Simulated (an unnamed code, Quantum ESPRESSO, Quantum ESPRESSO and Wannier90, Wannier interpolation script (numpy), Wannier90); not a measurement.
# 1T TaSSe monolayer: spin Hall conductivity from Wannier functions

Wanted: a Wannier model of 1T TaSSe monolayer with spin–orbit coupling and its spin Hall conductivity.

Main program and level: Quantum ESPRESSO and Wannier90; PBE, plane waves, spinors with spin–orbit coupling; Wannier interpolation.

### 1. Starting point

The cell holds 3 atoms: 1 Ta, 1 S and 1 Se. Cell: a = 3.876 Å, b = 3.876 Å, c = 16.250 Å, α = 90.0°, β = 90.0°, γ = 120.0°. own sheet built from covalent radii, 13 A of vacuum; start for a relaxation. Vacuum lies along c.

 

### 2. Coarse relaxation

The built sheet is only a guess, so atoms and in-plane cell are relaxed first, cheaply: no spin–orbit coupling and a coarse mesh. The height of the cell is held.

Input file input.yaml:

```yaml
crystal:
  lattice:
    - [3.8759, 0.0, 0.0]
    - [-1.93795, 3.356628, 0.0]
    - [0.0, 0.0, 16.25]
  atoms:
    - { symbol: Ta, position: [0.0, 0.0, 0.50513127] }
    - { symbol: S, position: [0.33333333, 0.66666667, 0.59755154] }
    - { symbol: Se, position: [0.66666667, 0.33333333, 0.39731718] }
kpoints:
  mp_grid: { grid: [5, 5, 1] }
scf:
  occupations: { method: fermi_dirac, width: 0.05 }
  max_iter: 100
hamiltonian:
  xc: pbe
relax:
  adjacent_minimum: "off"
  f_tol: 0.05
  max_steps: 40
  cell: { fix: [c, alpha, beta] }
```

On the command line:

```bash
> dft run input.yaml --threads 4 --pin off --max-ram 10240MiB --backend cpu --events-out ev --progress --plain --runs-dir out
```

Numbers of over 12 decimals in the logs are rounded to 6 here.

What it wrote:

```text
Engine: dft, x86_64-unknown-linux-gnu
Pseudopotentials: kind: paw
Pseudopotential: Ta, paw, valence charge 13, recommended cutoff 420 eV (normal), Ta.paw
Pseudopotential: S, paw, valence charge 6, recommended cutoff 420 eV (normal), S.paw
Pseudopotential: Se, paw, valence charge 16, recommended cutoff 420 eV (normal), Se.paw
Functional definition: PBE
  parameter kappa = 0.804
[...]
F+E_penalty+E_count = -16306.14682036 eV   max|allowed force component| = 1.280e-3 eV/Å   (the final SCF, on the basis selected at the relaxed cell)
  cell:  # Å, volume = 168.5561 Å³
    - [3.460830, 0, 0]
    - [-1.730415, 2.997166, 0]
    - [0, 0, 16.25]
  atoms:
    - { symbol: Ta, position: [0, 0, 0.503921] }
    - { symbol: S, position: [0.333333, 0.666667, 0.594961] }
    - { symbol: Se, position: [0.666667, 0.333333, 0.401118] }
[key lines of the parts left out:]
SCF converged after 6 iterations
Free energy (F): -16306.146820 eV
Fermi energy:    1.103437 eV
P = ⅓ Tr σ = -0.0017 GPa (-0.017 kbar)
```

Wall time 4.3 s (4 threads of AMD EPYC 9R14 (Zen 4), shared host); peak memory 0.55 GiB.

Relaxation path:

```tsv
step	energy less that of the first step (eV)	largest force component (eV/Å)	pressure (GPa)	volume (Å³)
1	0.0000	2.2414	-6.52	211.41
2	-0.8326	0.0722	-2.87	200.87
3	-1.2080	0.5786	-0.58	181.33
4	-1.2977	0.1969	0.23	163.91
5	-1.3138	0.0130	-0.05	169.10
6	-1.3140	0.0010	0.00	168.56
7*	-1.3130	0.0013	0.00	168.56
```

Relaxation steps marked * repeat the geometry before them on a plane-wave basis chosen anew for their cell, so energy and pressure can jump there.

The run keeps the 6 symmetry operations that it works with, so distortions that break them were not tested.

```tsv
cell as run	before	after	change
a (Å)	3.876	3.461	-10.7 %
b (Å)	3.876	3.461	-10.7 %
```

The atoms that moved most (Å, along periodic axes as changes of fractional coordinates times the final cell, across vacuum about the mean position):

```tsv
atom	dx	dy	dz	length
Se3	0.000	0.000	0.062	0.062
S2	0.000	0.000	-0.042	0.042
Ta1	0.000	0.000	-0.020	0.020
```

Final coordinates:

```
Ta S Se
1.0
     3.46083    0.00000    0.00000
    -1.73041    2.99717    0.00000
     0.00000    0.00000   16.25000
Ta S Se
1 1 1
Direct
  0.00000 0.00000 0.50392
  0.33333 0.66667 0.59496
  0.66667 0.33333 0.40112
```

### 3. Relaxation

A finer mesh and a tighter force limit finish the relaxation; a new start also renews the basis for the changed cell.

Input file input.yaml:

```yaml
crystal:
  lattice:
    - [3.4608296874, 0.0, 0.0]
    - [-1.7304148437, 2.9971664275, 0.0]
    - [0.0, 0.0, 16.25]
  atoms:
    - { symbol: Ta, position: [0.0, 0.0, 0.5039212149] }
    - { symbol: S, position: [0.3333333333, 0.6666666667, 0.5949611637] }
    - { symbol: Se, position: [0.6666666667, 0.3333333333, 0.4011176114] }
kpoints:
  mp_grid: { grid: [8, 8, 1] }
scf:
  occupations: { method: fermi_dirac, width: 0.05 }
  max_iter: 100
hamiltonian:
  xc: pbe
relax:
  adjacent_minimum: "off"
  f_tol: 0.01
  max_steps: 60
  cell: { fix: [c, alpha, beta] }
```

What it wrote:

```text
[...]
Crystal: 3 atoms, lattice volume = 168.556 Å³
Basis set: ecut = 420 eV, 3265 PW (Γ), exchange–correlation on 48×48×240 points (8 copies of the dense FFT grid, shifted against one another)
Bands: 22, of which v1, the nominal top of the filled ones, is band 18 counted from 1 (17 counted from 0)
Symmetry: 6 space group operations
[...]
k-points: 10 of 64 (time reversal used)
[...]
0.000000      -0.000000      -0.013733
  P = ⅓ Tr σ = -0.0132 GPa (-0.132 kbar)
--- Relaxed structure (4 steps of the walk, 3 accepted, 1 SCFs on fresh bases) ---
[...]
cell:  # Å, volume = 166.7488 Å³
    - [3.442226, -1.3769781109552073e-18, 0]
    - [-1.721113, 2.981055, 0]
    - [0, 0, 16.25]
  atoms:
    - { symbol: Ta, position: [0, 0, 0.504399] }
    - { symbol: S, position: [0.333333, 0.666667, 0.595721] }
    - { symbol: Se, position: [0.666667, 0.333333, 0.399879] }
[key lines of the parts left out:]
SCF converged after 5 iterations
Free energy (F): -16306.113364 eV
Fermi energy:    1.075473 eV
```

It took 3.7 s on 4 threads; peak memory 0.52 GiB; 12 s of CPU time.

Relaxation path:

```tsv
step	energy less that of the first step (eV)	largest force component (eV/Å)	pressure (GPa)	volume (Å³)
1	0.0000	0.2506	-0.01	168.56
2	0.0030	0.3856	-0.34	165.37
3	-0.0045	0.0400	0.04	166.73
4	-0.0046	0.0046	-0.01	166.75
5*	-0.0044	0.0046	-0.01	166.75
```

Relaxation steps marked * repeat the geometry before them on a plane-wave basis chosen anew for their cell, so energy and pressure can jump there. Relaxation step 2 was tried and not accepted.

The run keeps the 6 symmetry operations that it works with, so distortions that break them were not tested.

```tsv
cell as run	before	after	change
a (Å)	3.461	3.442	-0.5 %
b (Å)	3.461	3.442	-0.5 %
```

The atoms that moved most (Å, along periodic axes as changes of fractional coordinates times the final cell, across vacuum about the mean position):

```tsv
atom	dx	dy	dz	length
Se3	0.000	0.000	-0.020	0.020
S2	0.000	0.000	0.012	0.012
Ta1	0.000	0.000	0.008	0.008
```

Final coordinates:

```
Ta S Se
1.0
     3.44223    0.00000    0.00000
    -1.72111    2.98105    0.00000
     0.00000    0.00000   16.25000
Ta S Se
1 1 1
Direct
  0.00000 0.00000 0.50440
  0.33333 0.66667 0.59572
  0.66667 0.33333 0.39988
```

The relaxations use PAW potentials, the runs below norm-conserving ones.

### 4. The state with spin–orbit coupling

A spin Hall current needs spin–orbit coupling here, so the states are spinors from the start. The run fixes the density and the energy scale for the windows of the Wannier step.

Input file scf.in:

```
&control
  calculation = 'scf', prefix = 'w', outdir = './tmp', pseudo_dir = './pseudo'
/
&system
  ibrav = 0, nat = 3, ntyp = 3
  ecutwfc = 73
  occupations = 'smearing', smearing = 'fd', degauss = 0.003675
  nbnd = 49
  noncolin = .true., lspinorb = .true.
/
&electrons
  conv_thr = 1e-09, mixing_beta = 0.4, mixing_mode = 'plain', electron_maxstep = 100
/
CELL_PARAMETERS angstrom
 3.44222561 -0.00000000 -0.00000000
 -1.72111281 2.98105483 -0.00000000
 -0.00000000 -0.00000000 16.25000000
ATOMIC_SPECIES
 Ta 1.0 Ta.upf
 S 1.0 S.upf
 Se 1.0 Se.upf
ATOMIC_POSITIONS crystal
 Ta -0.00000000 0.00000000 0.50439948
 S 0.33333333 0.66666667 0.59572142
 Se 0.66666667 0.33333333 0.39987909
K_POINTS automatic
 7 7 1 0 0 0
```

On the command line:

```bash
> OMP_NUM_THREADS=1 mpirun -n 4 pw.x -nk 4 -in scf.in > scf.out
```

What it wrote:

```text
[excerpt: banner, timings and solver notes left out]
Program PWSCF v.7.5 starts
     bravais-lattice index     =            0
     lattice parameter (alat)  =       6.5049  a.u.
     unit-cell volume          =    1125.2765 (a.u.)^3
     number of atoms/cell      =            3
     number of atomic types    =            3
     number of electrons       =        35.00
     number of Kohn-Sham states=           49
     kinetic-energy cutoff     =      73.0000  Ry
     charge density cutoff     =     292.0000  Ry
     scf convergence threshold =      1.0E-09
     mixing beta               =       0.4000
     number of iterations used =            8  plain     mixing
     Exchange-correlation= PBE
                           (   1   4   3   4   0   0   0)
     Non magnetic calculation with spin-orbit
     celldm(1)=   6.504864  celldm(2)=   0.000000  celldm(3)=   0.000000
     celldm(4)=   0.000000  celldm(5)=   0.000000  celldm(6)=   0.000000
     crystal axes: (cart. coord. in units of alat)
               a(1) = (   1.000000  -0.000000  -0.000000 )
               a(2) = (  -0.500000   0.866025  -0.000000 )
               a(3) = (  -0.000000  -0.000000   4.720783 )
     reciprocal axes: (cart. coord. in units 2 pi/alat)
               b(1) = (  1.000000  0.577350  0.000000 )
               b(2) = (  0.000000  1.154701  0.000000 )
               b(3) = (  0.000000  0.000000  0.211829 )
     PseudoPot. # 1 for Ta read from file:
     ./pseudo/Ta.upf
     Pseudo is Norm-conserving + core correction, Zval = 13.0
     Generated using ONCVPSP code by D. R. Hamann
     PseudoPot. # 2 for S  read from file:
     ./pseudo/S.upf
     Pseudo is Norm-conserving + core correction, Zval =  6.0
     Generated using ONCVPSP code by D. R. Hamann
     PseudoPot. # 3 for Se read from file:
     ./pseudo/Se.upf
     Pseudo is Norm-conserving + core correction, Zval = 16.0
     Generated using ONCVPSP code by D. R. Hamann
     atomic species   valence    mass     pseudopotential
     Ta               13.00     1.00000     Ta( 1.00)
     S                 6.00     1.00000     S ( 1.00)
     Se               16.00     1.00000     Se( 1.00)
      6 Sym. Ops. (no inversion) found
   Cartesian axes
     site n.     atom                  positions (alat units)
         1        Ta     tau(   1) = (  -0.0000000   0.0000000   2.3811605  )
[... cut ...]
   -46.3004 -46.3001 -46.2901 -46.2899 -40.4373 -40.4370 -31.8275 -31.8245
   -31.6881 -31.6872 -12.0796 -12.0748 -11.8242 -11.8039  -4.4323  -4.4150
    -3.7389  -3.7047  -2.9121  -2.8895  -2.6432  -2.5627  -1.7745  -1.7361
    -1.3075  -1.2332   1.2173   1.2700   2.4618   2.5393   3.6730   3.7204
     4.5159   4.5867   5.8500   5.9356   7.0244   7.0544   7.5297   7.5472
     7.9517
          k = 0.1429 0.5774 0.0000 ( 11864 PWs)   bands (ev):
   -67.5422 -67.5422 -47.1997 -47.1995 -47.1869 -47.1868 -46.3083 -46.3081
   -46.3006 -46.3002 -46.2899 -46.2899 -40.4440 -40.4437 -31.8575 -31.8540
   -31.6897 -31.6888 -11.9350 -11.9215 -11.5284 -11.5210  -5.0581  -5.0513
    -3.7137  -3.6459  -2.8676  -2.8167  -2.6430  -2.5552  -1.9378  -1.8629
    -1.5757  -1.5115   1.1066   1.1299   3.1867   3.2229   3.5944   3.6729
     4.9033   4.9268   5.6956   5.7561   6.8471   6.9417   7.1571   7.1978
     8.8072
          k = 0.2857 0.4949 0.0000 ( 11891 PWs)   bands (ev):
   -67.5418 -67.5418 -47.1998 -47.1996 -47.1870 -47.1868 -46.3084 -46.3081
   -46.3007 -46.3000 -46.2900 -46.2899 -40.4457 -40.4452 -31.8544 -31.8489
   -31.7027 -31.7011 -11.7622 -11.7176 -11.6339 -11.6188  -4.4316  -4.4095
    -3.8924  -3.8306  -3.3226  -3.2827  -2.5450  -2.5013  -2.3580  -2.3352
    -1.8855  -1.8498   2.0642   2.1748   2.3385   2.4494   3.3772   3.4230
     4.6776   4.7759   5.9031   6.0115   7.1342   7.1623   8.2124   8.3605
     8.5106
     the Fermi energy is     1.1954 ev
!    total energy              =    -395.16342934 Ry
     estimated scf accuracy    <          7.2E-10 Ry
     smearing contrib. (-TS)   =      -0.00231609 Ry
     internal energy E=F+TS    =    -395.16111326 Ry
     The total energy is F=E-TS. E is the sum of the following terms:
     one-electron contribution =   -1288.76680716 Ry
     hartree contribution      =     641.96329975 Ry
     xc contribution           =     -84.42160230 Ry
     ewald contribution        =     336.06399646 Ry
     convergence has been achieved in  11 iterations
     XML data file, charge density, pseudopotentials, collected wavefunctions
     Called by init_run:
     Called by electrons:
     Called by c_bands:
     Called by *egterg:
     Called by h_psi:
     General routines
     Parallel routines
=------------------------------------------------------------------------------=
   JOB DONE.
=------------------------------------------------------------------------------=
=------------------------------------------------------------------------------=
   JOB DONE.
=------------------------------------------------------------------------------=
```

This step gave:

```
Fermi energy : 1.195 eV
```

The run, held to time reversal, converged; its Fermi energy lies at 1.20 eV on this program's zero.

### 5. Reference path

A path that lies mostly off the mesh serves as the test of the interpolation.

Input file bands.in:

```
&control
  calculation = 'bands', prefix = 'w', outdir = './tmp', pseudo_dir = './pseudo', verbosity = 'low'
/
&system
  ibrav = 0, nat = 3, ntyp = 3
  ecutwfc = 73
  occupations = 'smearing', smearing = 'fd', degauss = 0.003675
  nbnd = 49
  noncolin = .true., lspinorb = .true.
/
&electrons
  conv_thr = 1e-09, mixing_beta = 0.4, mixing_mode = 'plain', electron_maxstep = 100, diago_full_acc = .true.
/
CELL_PARAMETERS angstrom
 3.44222561 -0.00000000 -0.00000000
 -1.72111281 2.98105483 -0.00000000
 -0.00000000 -0.00000000 16.25000000
ATOMIC_SPECIES
 Ta 1.0 Ta.upf
 S 1.0 S.upf
 Se 1.0 Se.upf
ATOMIC_POSITIONS crystal
 Ta -0.00000000 0.00000000 0.50439948
 S 0.33333333 0.66666667 0.59572142
 Se 0.66666667 0.33333333 0.39987909
K_POINTS crystal_b
4
 0.00000000 0.00000000 0.00000000 10
 0.50000000 -0.00000000 -0.00000000 10
 0.33333333 0.33333333 -0.00000000 10
 0.00000000 0.00000000 0.00000000 10
```

On the command line:

```bash
> OMP_NUM_THREADS=1 mpirun -n 4 pw.x -nk 4 -in bands.in > bands.out
```

What it wrote:

```text
[excerpt: banner, timings and solver notes left out]
[banner, memory and clock lines left out]
     bravais-lattice index     =            0
     lattice parameter (alat)  =       6.5049  a.u.
     unit-cell volume          =    1125.2765 (a.u.)^3
     number of atoms/cell      =            3
     number of atomic types    =            3
     number of electrons       =        35.00
     number of Kohn-Sham states=           49
     kinetic-energy cutoff     =      73.0000  Ry
     charge density cutoff     =     292.0000  Ry
     Exchange-correlation= PBE
[...]
-67.5508 -67.5508 -47.2006 -47.2006 -47.1870 -47.1870 -46.3098 -46.3098
   -46.2998 -46.2998 -46.2905 -46.2905 -40.4022 -40.4022 -31.6863 -31.6863
   -31.6602 -31.6602 -13.4460 -13.4460 -12.1765 -12.1765  -4.8689  -4.8689
    -2.4538  -2.4538  -2.3989  -2.3989  -1.4212  -1.4212   0.6895   0.6895
     0.9408   0.9408   1.2029   1.2029   1.3393   1.3393   1.6667   1.6667
     5.0778   5.0778   5.1443   5.1443   5.1492   5.1492   5.8534   5.8534
     6.3024
     XML data file, pseudopotentials, collected wavefunctions
```

### 6. States on the Wannier mesh

This interface needs every point of a uniform mesh, without symmetry, and many empty states for the outer window.

Input file nscf.in:

```
&control
  calculation = 'nscf', prefix = 'w', outdir = './tmp', pseudo_dir = './pseudo', verbosity = 'low'
/
&system
  ibrav = 0, nat = 3, ntyp = 3
  ecutwfc = 73
  occupations = 'smearing', smearing = 'fd', degauss = 0.003675
  nbnd = 112
  noncolin = .true., lspinorb = .true.
  nosym = .true., noinv = .true.
/
&electrons
  conv_thr = 1e-09, mixing_beta = 0.4, mixing_mode = 'plain', electron_maxstep = 100, diago_full_acc = .true.
/
CELL_PARAMETERS angstrom
 3.44222561 -0.00000000 -0.00000000
 -1.72111281 2.98105483 -0.00000000
 -0.00000000 -0.00000000 16.25000000
ATOMIC_SPECIES
 Ta 1.0 Ta.upf
 S 1.0 S.upf
 Se 1.0 Se.upf
ATOMIC_POSITIONS crystal
 Ta -0.00000000 0.00000000 0.50439948
 S 0.33333333 0.66666667 0.59572142
 Se 0.66666667 0.33333333 0.39987909
K_POINTS crystal
25
 0.0000000000 0.0000000000 0.0000000000 0.04000000
 0.0000000000 0.2000000000 0.0000000000 0.04000000
 0.0000000000 0.4000000000 0.0000000000 0.04000000
 ... (the rest of the uniform mesh)
```

On the command line:

```bash
> OMP_NUM_THREADS=1 mpirun -n 4 pw.x -nk 4 -in nscf.in > nscf.out
```

What it wrote:

```text
[excerpt: banner, timings and solver notes left out]
[banner, memory and clock lines left out]
     bravais-lattice index     =            0
     lattice parameter (alat)  =       6.5049  a.u.
     unit-cell volume          =    1125.2765 (a.u.)^3
     number of atoms/cell      =            3
     number of atomic types    =            3
     number of electrons       =        35.00
     number of Kohn-Sham states=          112
     kinetic-energy cutoff     =      73.0000  Ry
     charge density cutoff     =     292.0000  Ry
[...]
14.6021  14.6155  14.6870  14.6988  15.0475  15.0571  15.4632  15.5002
    15.8969  15.9055  15.9794  16.0146  16.2131  16.2345  16.7690  16.7870
    17.7326  17.7459  18.0560  18.0627  18.2912  18.3613  18.9901  18.9974
    19.4568  19.4651  19.8667  19.8775  20.2486  20.2993  20.3814  20.3993
    20.8483  20.8693  21.2454  21.2818  22.3518  22.3815  22.4978  22.5439
     the Fermi energy is     1.1974 ev
     (compare with:     1.1954 eV, computed in scf)
     XML data file, pseudopotentials, collected wavefunctions
```

Hardware: 4 MPI ranks.

### 7. The interface to Wannier90

Overlaps between neighbouring points give spreads and the position operator; the spin matrices serve the spin current.

Input file pw2wan.in:

```
&inputpp
  outdir = './tmp', prefix = 'w', seedname = 'w'
  write_mmn = .true., write_amn = .true., write_spn = .true., spn_formatted = .true.
/
```

On the command line:

```bash
> OMP_NUM_THREADS=1 mpirun -n 4 pw2wannier90.x -in pw2wan.in > pw2wannier90.out
```

What it wrote:

```text
[excerpt: banner, timings and solver notes left out]
[banner, memory and clock lines left out]
     Reading nscf_save data
     ./tmp/w.save/
     IMPORTANT: XC functional enforced from input :
     Exchange-correlation= PBE
                           (   1   4   3   4   0   0   0)
     Any further DFT definition will be discarded
     Please, verify this is what you really want
     Reading collected, re-writing distributed wavefunctions
      Spin CASE ( non-collinear )
  Wannier mode is: standalone
  -----------------
  *** Reading nnkp
  -----------------
[...]
-0.000000    0.000000    2.381163  2  1  1    1.000000
[... cut ...]
  *** Compute  A projections
  Number of local k points =       25
  AMN calculated
  ---------------
  *** Compute  M
  ---------------
  Number of local k points =       25
  MMN calculated
  ------------------
  *** Compute  Spin
  ------------------
  Number of local k points =       25
  SPIN calculated
  *** Orbital terms are not computed
  *** SHC terms are not computed
  ----------------
  *** Write bands
  ----------------
  *** Plot info is not printed
  *** Parity info is not printed
  ------------
  *** Stop pp
  ------------
     Internal routines:
     Internal routines:
```

[end of part 1 of 3]

[Logs and program files are shortened in this print: banners, set-up blocks, solver, clock and traceback lines can be left out without a mark of their own.]

[Logs are printed without paths, hosts, clocks, repeated set-up lines and the standing remarks that a program may print on its own settings, such as how far it seeks lower states.]

[Hosts, paths, dates, database ids (printed as entryN), source tags and the programs' standing remarks are cut or masked in the printed files.]

[Where a cell is said to come from a database of computed structures, the database is the Materials Project.]

[Lattice constants of own cells that a recipe calls measured were typed without a cited source.]
